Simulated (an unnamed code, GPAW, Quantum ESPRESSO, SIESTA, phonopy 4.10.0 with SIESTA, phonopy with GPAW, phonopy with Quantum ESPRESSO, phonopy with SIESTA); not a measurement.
# KH3Pb (Pm-3m): modes at Γ in several programs, part 2 of 2

Aim: the zone-centre modes of KH3Pb (Pm-3m) from the forces on displaced atoms, in more than one program.

Quantum ESPRESSO 7.5; DFT LDA, plane waves, GBRV ultrasoft pseudopotentials (first level; the others are named where they enter).

So far, highest optical zone-centre mode (no LO-TO term) (cm⁻¹): step 5 (force constants by phonopy, Quantum ESPRESSO LDA (own cell)) 332; step 8 (from forces to phonons, GPAW LDA (own cell)) 327.

The structure was built from a prototype and need not be the compound's stable phase.

**10. Displaced cells, SIESTA LDA SZP**

Strictly confined atomic orbitals (SZP) keep the basis small; forces then carry an error of the basis and a ripple from the real-space grid.

This step: DFT LDA, numerical atomic orbitals (SZP), PseudoDojo norm-conserving pseudopotentials converted to PSML (SIESTA 5.4.2).

Contents of forces.py:

```python
import os
import numpy as np
from ase.io import read, write
from ase.units import Rydberg
from ase.calculators.siesta import Siesta
from ase.calculators.siesta.parameters import Species
from glob import glob

def calculator(label):
    return Siesta(label='siesta', directory=label, command='mpirun -n 4 siesta < PREFIX.fdf > PREFIX.out', xc='PW92', basis_set='SZP',
                  energy_shift=0.002 * Rydberg, mesh_cutoff=800 * Rydberg, spin='non-polarized', pseudo_path=os.path.abspath('pseudo'), symlink_pseudos=True,
                  species=[Species(symbol=e, basis_set='SZP', pseudopotential=e + '.psml') for e in ['K', 'Pb', 'H']],
                  fdf_arguments={'kgrid.MonkhorstPack': ['6 0 0 0.0', '0 6 0 0.0', '0 0 6 0.0'], 'SCF.DM.Tolerance': 1e-6, 'MaxSCFIterations': 200, 'SCF.MustConverge': True,
                                 'ElectronicTemperature': '0.01 eV', 'SCF.Mixer.Weight': 0.2, 'SCF.Mixer.History': 8, 'Diag.ParallelOverK': True,
                                 'Grid.CellSampling': ['0.5 0.5 0.0', '0.5 0.0 0.5', '0.0 0.5 0.5']})

forces = []
for name in sorted(glob('POSCAR-*')):
    atoms = read(name, format='vasp')
    atoms.calc = calculator(name.replace('POSCAR', 'disp'))
    forces.append(atoms.get_forces())
    print(name, 'energy', round(atoms.get_potential_energy(), 6), 'eV  largest force', round(float(abs(forces[-1]).max()), 5), 'eV/A', flush=True)
np.save('forces.npy', np.array(forces))
```

Contents of POSCAR:

```
K  Pb H 
 1.0000000000000000
     4.4077121000000021    0.0000000000000000    0.0000000000000000
     0.0000000000000000    4.4077121000000021    0.0000000000000000
     0.0000000000000000    0.0000000000000000    4.4077121000000021
 K   Pb  H  
   1   1   3
Direct
  0.0000000000000000  0.0000000000000000  0.0000000000000000
  0.5000000000000000  0.5000000000000000  0.5000000000000000
  0.5000000000000000  0.5000000000000000  0.0000000000000000
  0.5000000000000000  0.0000000000000000  0.5000000000000000
  0.0000000000000000  0.5000000000000000  0.5000000000000000
```

Contents of displace.py:

```python
import phonopy
from phonopy.interface.calculator import read_crystal_structure, write_supercells_with_displacements

cell, info = read_crystal_structure('POSCAR', interface_mode='vasp')
ph = phonopy.Phonopy(cell, supercell_matrix=[1, 1, 1], primitive_matrix='P')
ph.generate_displacements(distance=0.02)
write_supercells_with_displacements('vasp', ph.supercell, ph.supercells_with_displacements)
ph.save('phonopy_disp.yaml')
print(len(ph.supercells_with_displacements), 'displaced supercells of', len(ph.supercell), 'atoms')
```

On the command line:

```
> python displace.py
> python forces.py
```

Numbers from this step:

```
net force left over, by displaced cell : 0, 1.50e-4, 1.00e-5 eV/Å
```

The largest force components lie between 0.020 and 0.038 eV/Å.

**11. Force constants by phonopy, SIESTA LDA SZP**

Contents of phonons.py:

```python
import numpy as np
import phonopy

ph = phonopy.load('phonopy_disp.yaml', produce_fc=False, is_nac=False)
f = np.load('forces.npy')
ph.forces = f - f.mean(axis=1, keepdims=True)
ph.produce_force_constants()
ph.symmetrize_force_constants()
ph.run_qpoints([[0, 0, 0]])
print('THz', np.round(ph.qpoints.frequencies[0], 3))
ph.set_irreps([0, 0, 0], degeneracy_tolerance=0.05)
ph.show_irreps()
```

On the command line:

```
> python phonons.py
```

Worked out from the results:

```yaml
highest_optical_zone_centre_mode_no_lo_to_term: 402.2 cm⁻¹
lowest_optical_zone_centre_mode: -864.3 cm⁻¹
```

No LO-TO term; unit eigenvectors of the mass-weighted matrix. The modes at Γ (shares of kinetic energy by element, %) (negative means imaginary):

| mode | frequency (cm⁻¹) | symmetry | K % | Pb % | H % |
| --- | --- | --- | --- | --- | --- |
| 1 | -864.3 | T1u | 0 | 0 | 100 |
| 2 | -864.3 | T1u | 0 | 0 | 100 |
| 3 | -864.3 | T1u | 0 | 0 | 100 |
| 4 | 0.0 | T1u | 16 | 83 | 1 |
| 5 | 0.0 | T1u | 16 | 83 | 1 |
| 6 | 0.0 | T1u | 16 | 83 | 1 |
| 7 | 82.5 | T1u | 84 | 15 | 0 |
| 8 | 82.5 | T1u | 84 | 15 | 0 |
| 9 | 82.5 | T1u | 84 | 15 | 0 |
| 10 | 242.5 | T2u | 0 | 0 | 100 |
| 11 | 242.5 | T2u | 0 | 0 | 100 |
| 12 | 242.5 | T2u | 0 | 0 | 100 |
| 13 | 402.2 | T1u | 0 | 1 | 99 |
| 14 | 402.2 | T1u | 0 | 1 | 99 |
| 15 | 402.2 | T1u | 0 | 1 | 99 |

Displacements in mode 1 (-864.3 cm⁻¹), the largest set to 1:
```
K1   0.00  0.00  0.00
Pb2  0.00  0.00  0.00
H3   0.00 -0.05  1.00
H4   0.00  0.43 -0.13
H5   0.00 -0.05 -0.13
```

Displacements in mode 12 (242.5 cm⁻¹), the largest set to 1:
```
K1   0.00  0.00  0.00
Pb2  0.00  0.00  0.00
H3  -0.17  1.00  0.00
H4   0.17  0.00 -0.10
H5   0.00 -1.00  0.10
```

The highest optical mode goes from 332 cm⁻¹ in the first level to 402 cm⁻¹ in the same cell.

**12. Side by side: Quantum ESPRESSO LDA GBRV ultrasoft 40 (own cell) and SIESTA LDA SZP**

Worked out from the results:

```
root-mean-square difference : 187.4 cm⁻¹
largest difference          : 335.7 cm⁻¹
```

Optical modes, paired by symmetry label. Frequencies side by side, by row:

| q (reciprocal lattice) | mode | Quantum ESPRESSO LDA GBRV ultrasoft 40 (own cell) (cm⁻¹) | SIESTA LDA SZP (cm⁻¹) |
| --- | --- | --- | --- |
| 0 0 0 | 1 | -1011 | -864.3 |
| 0 0 0 | 2 | -1011 | -864.3 |
| 0 0 0 | 3 | -1011 | -864.3 |
| 0 0 0 | 4 | -93.25 | 242.5 |
| 0 0 0 | 5 | -93.25 | 242.5 |
| 0 0 0 | 6 | -93.25 | 242.5 |
| 0 0 0 | 10 | 44.82 | 82.51 |
| 0 0 0 | 11 | 44.82 | 82.51 |
| 0 0 0 | 12 | 44.82 | 82.51 |
| 0 0 0 | 13 | 332.5 | 402.2 |
| 0 0 0 | 14 | 332.5 | 402.2 |
| 0 0 0 | 15 | 332.5 | 402.2 |

The largest difference on the solved modes is 335.7 cm⁻¹, 33 % of the first level's largest frequency in size, on a mode that goes from 93i to 242 cm⁻¹.

**13. All levels side by side**

Results are set side by side.

Optical modes at the zone centre, no LO-TO term. Levels:

| level | volume (Å³/atom) | highest (cm⁻¹) | median (cm⁻¹) | lowest optical (cm⁻¹) | imaginary modes |
| --- | --- | --- | --- | --- | --- |
| Quantum ESPRESSO LDA GBRV ultrasoft 40 (own cell) | 17.13 | 332.5 | -24.2 | -1011 | 6 |
| GPAW LDA 650 (own cell) | 17.08 | 326.7 | -101.6 | -1109 | 6 |
| SIESTA LDA SZP | 17.13 | 402.2 | 162.5 | -864.3 | 3 |

The highest mode spans 326.7 to 402.2 cm⁻¹ over the rows.

**14. Outcome**

| Quantity | Value |
| --- | --- |
| space group after relaxation | Pm-3m |
| highest and lowest optical mode, Quantum ESPRESSO LDA GBRV ultrasoft 40 (own cell) | 332 and -1011 cm⁻¹ |
| highest and lowest optical mode, GPAW LDA 650 (own cell) | 327 and -1109 cm⁻¹ |
| highest and lowest optical mode, SIESTA LDA SZP | 402 and -864 cm⁻¹ |
| highest optical zone-centre mode (no LO-TO term) (first level) | 332.5 cm⁻¹ |

In words: With Quantum ESPRESSO LDA the optical modes of KH3Pb at the zone centre run from 1011i to 332 cm⁻¹, so the structure is a saddle point at this level. Without the LO-TO term the highest polar mode is the transverse one. In the first level's cell, SIESTA LDA SZP misses Quantum ESPRESSO LDA GBRV ultrasoft 40 by 19 % of its largest frequency in size (root mean square). Each in its own relaxed cell, GPAW LDA 650 misses Quantum ESPRESSO LDA GBRV ultrasoft 40 by 9.1 % of its largest frequency in size (root mean square). GPAW LDA 650 (own cell) and SIESTA LDA SZP stand 27 % apart by the same measure. Imaginary modes count as negative numbers here; near zero a small change of the force constants moves a frequency far, so these shares overstate differences in soft modes and another measure could rank the levels otherwise. Every level has imaginary modes at the zone centre, so this structure is a saddle point. No LO-TO term was added to the displaced-cell results, so polar modes near Γ lack their splitting. These are harmonic frequencies at zero temperature: anharmonic shifts and linewidths and thermal expansion are left out. Spin-orbit coupling is left out, which can matter for the heavy elements here. The unnamed code's run uses PAW files made for PBE under another functional. The structure is a hypothetical one, built on a prototype.

[Host names and launcher messages were left out of these logs when they were recorded.]

[Logs are printed without paths, hosts, clocks, repeated set-up lines and the standing remarks that a program may print on its own settings, such as how far it seeks lower states.]

[Hosts, paths, dates, database ids (printed as entryN), source tags and the programs' standing remarks are cut or masked in the printed files.]
